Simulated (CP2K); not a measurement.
## Near-edge X-ray absorption of formaldoxime by TDDFT

Aim: the absorption lines of gas-phase formaldoxime (O K and C K edges), atom by atom, and how they depend on functional, basis and the core-level correction.

Program: CP2K 2026.2. Level of theory: linear-response TDDFT with core-valence separation, all-electron GAPW. Results are calculated unless marked as measured.

Most raw output is cut from this account.

### 1. Starting point

Bond lengths: C1–N2 1.290 Å, N2–O3 1.399 Å, C1–H4 1.101 Å, C1–H5 1.103 Å, O3–H6 0.976 Å. Angles: C1–N2–O3 108.7°, N2–C1–H4 120.0°, N2–C1–H5 123.0°, H4–C1–H5 117.1°, N2–O3–H6 102.3°.

### 2. Relaxing the start structure

The start structure is a rough guess, built from the bonding pattern.

Input file run.inp:

```
&GLOBAL
  PROJECT mol
  RUN_TYPE GEO_OPT
  PRINT_LEVEL LOW
  PREFERRED_DIAG_LIBRARY SCALAPACK
&END GLOBAL
&MOTION
  &GEO_OPT
    OPTIMIZER BFGS
    MAX_ITER 60
    MAX_FORCE 6.0E-4
    MAX_DR 6.0E-3
    RMS_DR 3.0E-3
  &END GEO_OPT
&END MOTION
&FORCE_EVAL
  &DFT
    BASIS_SET_FILE_NAME BASIS_MOLOPT_UZH
    POTENTIAL_FILE_NAME POTENTIAL_UZH
    CHARGE 0
    &MGRID
      CUTOFF 320
      REL_CUTOFF 40
    &END MGRID
    &SCF
      EPS_SCF 1.0E-6
      MAX_SCF 60
    &END SCF
    &XC
      &XC_FUNCTIONAL PBE
      &END XC_FUNCTIONAL
    &END XC
  &END DFT
  &SUBSYS
    &CELL
      ABC 11 11 11
      PERIODIC XYZ
    &END CELL
    &TOPOLOGY
      &CENTER_COORDINATES
      &END CENTER_COORDINATES
    &END TOPOLOGY
    &COORD
      C    -0.861700   -0.133700    0.011800
      N     0.300000   -0.190900    0.570000
      O     1.251900    0.319400   -0.319700
      H    -1.750300   -0.490900    0.554400
      H    -1.020100    0.263300   -1.005200
      H     2.080200    0.232800    0.188700
    &END COORD
    &KIND C
      BASIS_SET TZV2P-MOLOPT-PBE-GTH-q4
      POTENTIAL GTH-PBE-q4
    &END KIND
    &KIND N
      BASIS_SET TZV2P-MOLOPT-PBE-GTH-q5
      POTENTIAL GTH-PBE-q5
    &END KIND
    &KIND O
      BASIS_SET TZV2P-MOLOPT-PBE-GTH-q6
      POTENTIAL GTH-PBE-q6
    &END KIND
    &KIND H
      BASIS_SET TZV2P-MOLOPT-PBE-GTH-q1
      POTENTIAL GTH-PBE-q1
    &END KIND
  &END SUBSYS
&END FORCE_EVAL
```

On the command line:

```
$ OMP_NUM_THREADS=2 cp2k.psmp -i run.inp -o run.out
```

Run time: 1.7 min. Hardware: 2 threads of Arm Neoverse V1, shared host; peak memory 0.73 GiB.

The optimisation converged. Bond lengths (Å): C1–N2 1.279, N2–O3 1.416, C–H 1.090 to 1.095, O–H 0.973.

### 3. O K edge, PBEh(45%), aug-cc-pVTZ

One atom of each bonding pattern is excited: O3 (bonded to N and H).

Input file run.inp:

```
&GLOBAL
  PROJECT mol
  RUN_TYPE ENERGY
  PRINT_LEVEL LOW
  PREFERRED_DIAG_LIBRARY SCALAPACK
&END GLOBAL
&FORCE_EVAL
  &DFT
    BASIS_SET_FILE_NAME EMSL_BASIS_SETS
    POTENTIAL_FILE_NAME POTENTIAL
    AUTO_BASIS RI_XAS MEDIUM
    CHARGE 0
    &MGRID
      CUTOFF 300
      REL_CUTOFF 50
      NGRIDS 5
    &END MGRID
    &QS
      METHOD GAPW
    &END QS
    &POISSON
      PERIODIC NONE
      PSOLVER WAVELET
    &END POISSON
    &SCF
      SCF_GUESS ATOMIC
      EPS_SCF 1.0E-07
      MAX_SCF 60
    &END SCF
    &XC
      &XC_FUNCTIONAL
        &HYB_GGA_XC_PBEH
          _BETA 0.45
        &END HYB_GGA_XC_PBEH
      &END XC_FUNCTIONAL
      &HF
        FRACTION 0.45
        &MEMORY
          MAX_MEMORY 3600
        &END MEMORY
      &END HF
    &END XC
    &XAS_TDP
      &DONOR_STATES
        DEFINE_EXCITED BY_INDEX
        ATOM_LIST 3
        STATE_TYPES 1s
        N_SEARCH 3
        LOCALIZE
      &END DONOR_STATES
      TAMM_DANCOFF T
      N_EXCITED 30
      GRID O 150 200
      &KERNEL
        RI_REGION 3
        &XC_FUNCTIONAL
          &HYB_GGA_XC_PBEH
            _BETA 0.45
          &END HYB_GGA_XC_PBEH
        &END XC_FUNCTIONAL
        &EXACT_EXCHANGE
          FRACTION 0.45
        &END EXACT_EXCHANGE
      &END KERNEL
    &END XAS_TDP
    &LOCALIZE
    &END LOCALIZE
  &END DFT
  &SUBSYS
    &CELL
      ABC 12 12 12
      PERIODIC NONE
    &END CELL
    &TOPOLOGY
      &CENTER_COORDINATES
      &END CENTER_COORDINATES
    &END TOPOLOGY
    &COORD
      C    -0.880377   -0.115851   -0.017470
      N     0.266107   -0.170670    0.547500
      O     1.287140    0.295177   -0.316119
      H    -1.722380   -0.462047    0.581119
      H    -1.028963    0.251140   -1.038225
      H     2.078473    0.202251    0.243195
    &END COORD
    &KIND C
      BASIS_SET aug-cc-pVTZ
      POTENTIAL ALL
    &END KIND
    &KIND N
      BASIS_SET aug-cc-pVTZ
      POTENTIAL ALL
    &END KIND
    &KIND O
      BASIS_SET aug-cc-pVTZ
      POTENTIAL ALL
    &END KIND
    &KIND H
      BASIS_SET aug-cc-pVTZ
      POTENTIAL ALL
    &END KIND
  &END SUBSYS
&END FORCE_EVAL
```

Elapsed: 69 s, on 2 threads; peak memory 2.3 GiB; 2 min of CPU time.

207 basis functions. The leading line of an atom is its first one with 35 % of the strongest within 2.5 eV of its lowest line over the strength cut. The first lines with a strength over 0.0015, states within 0.01 eV together:

| atom | energy (eV) | states | strength, one atom |
| --- | --- | --- | --- |
| O3 (bonded to N and H) | 530.63 | 1 | 0.0092 |
|  | 530.68 | 1 | 0.0373 |
|  | 531.03 | 1 | 0.0359 |
|  | 532.82 | 1 | 0.0043 |
|  | 533.81 | 1 | 0.0056 |
|  | 533.90 | 1 | 0.0075 |
|  | 534.60 | 1 | 0.0039 |

On this uncorrected scale the thresholds (GW2X ionisation energy less its shift, from the run below) lie at O3 534.0 eV; lines above them are discretised continuum.

Broadened with Gaussians of full width 0.5 eV, alike atoms added (oscillator strength per eV; rows of zeros left out):

| E (eV) | sum |
| --- | --- |
| 530.00 | 0.001 |
| 530.25 | 0.013 |
| 530.50 | 0.066 |
| 530.75 | 0.109 |
| 531.00 | 0.093 |
| 531.25 | 0.042 |
| 531.50 | 0.006 |
| 532.50 | 0.003 |
| 532.75 | 0.008 |
| 533.00 | 0.006 |
| 533.25 | 0.003 |
| 533.50 | 0.007 |
| 533.75 | 0.021 |
| 534.00 | 0.020 |
| 534.25 | 0.007 |
| 534.50 | 0.007 |
| 534.75 | 0.007 |
| 535.00 | 0.007 |
| 535.25 | 0.008 |
| 535.50 | 0.007 |
| 535.75 | 0.004 |
| 536.00 | 0.002 |
| 536.25 | 0.004 |
| 536.50 | 0.005 |
| 536.75 | 0.002 |
| 537.50 | 0.002 |
| 537.75 | 0.008 |
| 538.00 | 0.009 |
| 538.25 | 0.003 |
| 538.50 | 0.001 |
| 538.75 | 0.004 |
| 539.00 | 0.012 |
| 539.25 | 0.014 |
| 539.50 | 0.011 |
| 539.75 | 0.006 |
| 540.00 | 0.001 |
| 540.25 | 0.001 |
| 540.50 | 0.003 |
| 540.75 | 0.004 |
| 541.00 | 0.003 |
| 541.25 | 0.006 |
| 541.50 | 0.017 |

### 4. GW2X correction, O K edge

Changed: GW2X switched on. The orbitals of the earlier run with this functional and basis are copied in, so most of the SCF is skipped.

Edit run.inp of step 3 so:

```diff
@@ -25,3 +25,3 @@
     &SCF
-      SCF_GUESS ATOMIC
+      SCF_GUESS RESTART
       EPS_SCF 1.0E-07
@@ -64,2 +64,4 @@
       &END KERNEL
+      &GW2X
+      &END GW2X
     &END XAS_TDP
```

It took 30 s on 2 threads; peak memory 2.5 GiB; 51 s of CPU time.

The closing ENERGY line (-168.902 Ha) differs from the SCF total energy (-169.689 Ha); it is printed after the GW2X step and isn't used here.

Against PBEh(45%) in aug-cc-pVTZ, the leading line moves by +3.43 eV, to 534.11 eV.

| atom | GW2X shift (eV) | core ionisation energy (eV) | leading line (eV) | term value (eV) |
| --- | --- | --- | --- | --- |
| O3 | 3.43 | 537.40 | 534.11 | 3.29 |

### 5. C K edge, PBEh(45%), aug-cc-pVTZ

One atom of each bonding pattern is excited: C1 (bonded to N and 2 H).

Edit run.inp of step 4 so:

```diff
@@ -45,3 +45,3 @@
         DEFINE_EXCITED BY_INDEX
-        ATOM_LIST 3
+        ATOM_LIST 1
         STATE_TYPES 1s
@@ -52,3 +52,3 @@
       N_EXCITED 30
-      GRID O 150 200
+      GRID C 150 200
       &KERNEL
@@ -64,4 +64,2 @@
       &END KERNEL
-      &GW2X
-      &END GW2X
     &END XAS_TDP
```

Run time: 29 s. Hardware: 2 threads; peak memory 2.3 GiB; 48 s of CPU time.

207 basis functions. The leading line of an atom is its first one with 35 % of the strongest within 2.5 eV of its lowest line over the strength cut. The first lines with a strength over 0.0015, states within 0.01 eV together:

| atom | energy (eV) | states | strength, one atom |
| --- | --- | --- | --- |
| C1 (bonded to N and 2 H) | 280.82 | 1 | 0.0546 |
|  | 284.74 | 1 | 0.0080 |
|  | 285.19 | 1 | 0.0199 |
|  | 285.72 | 1 | 0.0051 |
|  | 286.19 | 1 | 0.0021 |
|  | 286.28 | 1 | 0.0083 |
|  | 286.99 | 1 | 0.0024 |

On this uncorrected scale the thresholds (GW2X ionisation energy less its shift, from the run below) lie at C1 286.8 eV; lines above them are discretised continuum.

Broadened with Gaussians of full width 0.5 eV, alike atoms added (oscillator strength per eV; rows of zeros left out):

| E (eV) | sum |
| --- | --- |
| 280.25 | 0.003 |
| 280.50 | 0.033 |
| 280.75 | 0.096 |
| 281.00 | 0.072 |
| 281.25 | 0.014 |
| 281.50 | 0.001 |
| 284.25 | 0.001 |
| 284.50 | 0.008 |
| 284.75 | 0.019 |
| 285.00 | 0.032 |
| 285.25 | 0.038 |
| 285.50 | 0.019 |
| 285.75 | 0.012 |
| 286.00 | 0.013 |
| 286.25 | 0.020 |
| 286.50 | 0.011 |
| 286.75 | 0.008 |
| 287.00 | 0.017 |
| 287.25 | 0.012 |
| 287.50 | 0.007 |
| 287.75 | 0.012 |
| 288.00 | 0.009 |
| 288.25 | 0.004 |
| 288.50 | 0.002 |
| 288.75 | 0.002 |
| 289.00 | 0.002 |
| 289.25 | 0.005 |
| 289.50 | 0.004 |
| 289.75 | 0.002 |
| 290.00 | 0.001 |
| 290.25 | 0.001 |
| 290.50 | 0.004 |
| 290.75 | 0.012 |
| 291.00 | 0.041 |
| 291.25 | 0.051 |
| 291.50 | 0.019 |
| 291.75 | 0.003 |
| 292.00 | 0.002 |
| 292.25 | 0.006 |
| 292.50 | 0.021 |
| 292.75 | 0.023 |
| 293.00 | 0.012 |
| 293.25 | 0.012 |
| 293.50 | 0.019 |
| 293.75 | 0.031 |
| 294.00 | 0.027 |

### 6. GW2X correction, C K edge

Changed: GW2X switched on. The orbitals of the earlier run with this functional and basis are copied in, so most of the SCF is skipped.

Edit run.inp of step 5 so:

```diff
@@ -64,2 +64,4 @@
       &END KERNEL
+      &GW2X
+      &END GW2X
     &END XAS_TDP
```

It took 31 s on 2 threads; peak memory 2.5 GiB.

The closing ENERGY line (-168.902 Ha) differs from the SCF total energy (-169.689 Ha); it is printed after the GW2X step and isn't used here.

Against PBEh(45%) in aug-cc-pVTZ, the leading line moves by +5.18 eV, to 286.00 eV.

| atom | GW2X shift (eV) | core ionisation energy (eV) | leading line (eV) | term value (eV) |
| --- | --- | --- | --- | --- |
| C1 | 5.18 | 292.03 | 286.00 | 6.03 |

### 7. Another functional, O K edge

Changed: functional from PBEh(45%) to BHandHLYP.

Edit run.inp of step 3 so:

```diff
@@ -31,8 +31,7 @@
       &XC_FUNCTIONAL
-        &HYB_GGA_XC_PBEH
-          _BETA 0.45
-        &END HYB_GGA_XC_PBEH
+        &HYB_GGA_XC_BHANDHLYP
+        &END HYB_GGA_XC_BHANDHLYP
       &END XC_FUNCTIONAL
       &HF
-        FRACTION 0.45
+        FRACTION 0.5
         &MEMORY
@@ -56,8 +55,7 @@
         &XC_FUNCTIONAL
-          &HYB_GGA_XC_PBEH
-            _BETA 0.45
-          &END HYB_GGA_XC_PBEH
+          &HYB_GGA_XC_BHANDHLYP
+          &END HYB_GGA_XC_BHANDHLYP
         &END XC_FUNCTIONAL
         &EXACT_EXCHANGE
-          FRACTION 0.45
+          FRACTION 0.5
         &END EXACT_EXCHANGE
```

It took 68 s on 2 threads; peak memory 2.3 GiB; 1.9 min of CPU time.

For O3 the rule picks another line of the list in the two runs, so no shift is given.

### 8. Another functional, C K edge

Changed: functional from PBEh(45%) to PBE0.

Edit run.inp of step 5 so:

```diff
@@ -25,3 +25,3 @@
     &SCF
-      SCF_GUESS RESTART
+      SCF_GUESS ATOMIC
       EPS_SCF 1.0E-07
@@ -32,3 +32,2 @@
         &HYB_GGA_XC_PBEH
-          _BETA 0.45
         &END HYB_GGA_XC_PBEH
@@ -36,3 +35,3 @@
       &HF
-        FRACTION 0.45
+        FRACTION 0.25
         &MEMORY
@@ -57,3 +56,2 @@
           &HYB_GGA_XC_PBEH
-            _BETA 0.45
           &END HYB_GGA_XC_PBEH
@@ -61,3 +59,3 @@
         &EXACT_EXCHANGE
-          FRACTION 0.45
+          FRACTION 0.25
         &END EXACT_EXCHANGE
```

Run time: 69 s. Hardware: 2 threads; peak memory 2.3 GiB.

Against PBEh(45%) in aug-cc-pVTZ, the leading line moves by -5.27 eV, to 275.55 eV; the strength of C1's goes from 0.0546 to 0.0413. The next line of C1 over the strength cut lies 2.61 eV higher, against 3.92.

### 9. GW2X on another functional, O K edge

Changed: functional from PBEh(45%) to BHandHLYP and GW2X switched on. The orbitals of the earlier run with this functional and basis are copied in, so most of the SCF is skipped.

Edit run.inp of step 3 so:

```diff
@@ -25,3 +25,3 @@
     &SCF
-      SCF_GUESS ATOMIC
+      SCF_GUESS RESTART
       EPS_SCF 1.0E-07
@@ -31,8 +31,7 @@
       &XC_FUNCTIONAL
-        &HYB_GGA_XC_PBEH
-          _BETA 0.45
-        &END HYB_GGA_XC_PBEH
+        &HYB_GGA_XC_BHANDHLYP
+        &END HYB_GGA_XC_BHANDHLYP
       &END XC_FUNCTIONAL
       &HF
-        FRACTION 0.45
+        FRACTION 0.5
         &MEMORY
@@ -56,10 +55,11 @@
         &XC_FUNCTIONAL
-          &HYB_GGA_XC_PBEH
-            _BETA 0.45
-          &END HYB_GGA_XC_PBEH
+          &HYB_GGA_XC_BHANDHLYP
+          &END HYB_GGA_XC_BHANDHLYP
         &END XC_FUNCTIONAL
         &EXACT_EXCHANGE
-          FRACTION 0.45
+          FRACTION 0.5
         &END EXACT_EXCHANGE
       &END KERNEL
+      &GW2X
+      &END GW2X
     &END XAS_TDP
```

Run time: 31 s. Hardware: 2 threads; peak memory 2.5 GiB; 51 s of CPU time.

The closing ENERGY line (-168.901 Ha) differs from the SCF total energy (-169.780 Ha); it is printed after the GW2X step and isn't used here.

For O3 the rule picks another line of the list in the two runs, so no shift is given.

| atom | GW2X shift (eV) | core ionisation energy (eV) | leading line (eV) | term value (eV) |
| --- | --- | --- | --- | --- |
| O3 | 0.11 | 537.02 | 533.16 | 3.86 |

### 10. GW2X on another functional, C K edge

Changed: functional from PBEh(45%) to PBE0 and GW2X switched on. The orbitals of the earlier run with this functional and basis are copied in, so most of the SCF is skipped.

Edit run.inp of step 5 so:

```diff
@@ -32,3 +32,2 @@
         &HYB_GGA_XC_PBEH
-          _BETA 0.45
         &END HYB_GGA_XC_PBEH
@@ -36,3 +35,3 @@
       &HF
-        FRACTION 0.45
+        FRACTION 0.25
         &MEMORY
@@ -57,3 +56,2 @@
           &HYB_GGA_XC_PBEH
-            _BETA 0.45
           &END HYB_GGA_XC_PBEH
@@ -61,5 +59,7 @@
         &EXACT_EXCHANGE
-          FRACTION 0.45
+          FRACTION 0.25
         &END EXACT_EXCHANGE
       &END KERNEL
+      &GW2X
+      &END GW2X
     &END XAS_TDP
```

Run time: 31 s. Hardware: 2 threads; peak memory 2.5 GiB.

The closing ENERGY line (-168.892 Ha) differs from the SCF total energy (-169.690 Ha); it is printed after the GW2X step and isn't used here.

Against PBEh(45%) in aug-cc-pVTZ, the leading line moves by +6.95 eV, to 287.77 eV. The next line of C1 over the strength cut lies 2.62 eV higher, against 3.92.

| atom | GW2X shift (eV) | core ionisation energy (eV) | leading line (eV) | term value (eV) |
| --- | --- | --- | --- | --- |
| C1 | 12.23 | 291.58 | 287.77 | 3.81 |

### 11. Another basis, O K edge

Changed: basis from aug-cc-pVTZ to pc-2.

Edit run.inp of step 3 so:

```diff
@@ -86,3 +86,3 @@
     &KIND C
-      BASIS_SET aug-cc-pVTZ
+      BASIS_SET pc-2
       POTENTIAL ALL
@@ -90,3 +90,3 @@
     &KIND N
-      BASIS_SET aug-cc-pVTZ
+      BASIS_SET pc-2
       POTENTIAL ALL
@@ -94,3 +94,3 @@
     &KIND O
-      BASIS_SET aug-cc-pVTZ
+      BASIS_SET pc-2
       POTENTIAL ALL
@@ -98,3 +98,3 @@
     &KIND H
-      BASIS_SET aug-cc-pVTZ
+      BASIS_SET pc-2
       POTENTIAL ALL
```

The job ended after 40 s (2 threads; peak memory 1.3 GiB).

Against PBEh(45%) in aug-cc-pVTZ, the leading line moves by -0.17 eV, to 530.51 eV; the strength of O3's goes from 0.0373 to 0.0424. The next line of O3 over the strength cut lies 0.42 eV higher, against 0.35.

| atom | energy (eV) | states | strength, one atom |
| --- | --- | --- | --- |
| O3 (bonded to N and H) | 530.44 | 1 | 0.0086 |
|  | 530.51 | 1 | 0.0424 |
|  | 530.93 | 1 | 0.0360 |
|  | 533.63 | 1 | 0.0033 |

### 12. The O K edge level by level

| level | exact exchange (%) | O3 (eV) |
| --- | --- | --- |
| PBEh(45%) | 45 | 530.68* |
| BHandHLYP | 50 | 533.04 |
| PBEh(45%) + GW2X | 45 | 534.11* |
| BHandHLYP + GW2X | 50 | 533.16 |

Leading lines; a star marks one with a weaker line over the strength cut below it.

### 13. The C K edge level by level

| level | exact exchange (%) | C1 (eV) |
| --- | --- | --- |
| PBE0 | 25 | 275.55 |
| PBEh(45%) | 45 | 280.82 |
| PBE0 + GW2X | 25 | 287.77 |
| PBEh(45%) + GW2X | 45 | 286.00 |

Leading lines.

### 14. Outcome

- O 1s ionisation energy, PBEh(45%) + GW2X: O3 537.40 eV
- C 1s ionisation energy, PBEh(45%) + GW2X: C1 292.03 eV
- O K edge, leading lines, PBEh(45%) + GW2X: O3 534.11 eV
- C K edge, leading lines, PBEh(45%) + GW2X: C1 286.00 eV

With GW2X the ionisation energy of C1 follows the functional less (291.58 and 292.03 eV) than the term value does (3.81 and 6.03 eV). At the C K edge the leading line of C1 moves from 275.6 eV (PBE0) to 280.8 eV (PBEh(45%)); with GW2X it lies at 287.8 eV (PBE0) and 286.0 eV (PBEh(45%)). Lines are vertical, at one geometry, with no vibrational structure. GW2X ionisation energies and lines can be off by 1 to 2 eV either way, and a good line position may hide errors that cancel. These values hold no scalar relativity, about 0.4 eV for O 1s. Rydberg lines, and the discretised continuum above threshold, depend on the basis and the box.

[Logs are printed without paths, hosts, clocks, repeated set-up lines and the standing remarks that a program may print on its own settings, such as how far it seeks lower states.]

[Hosts, paths, dates, database ids (printed as entryN), source tags and the programs' standing remarks are cut or masked in the printed files.]
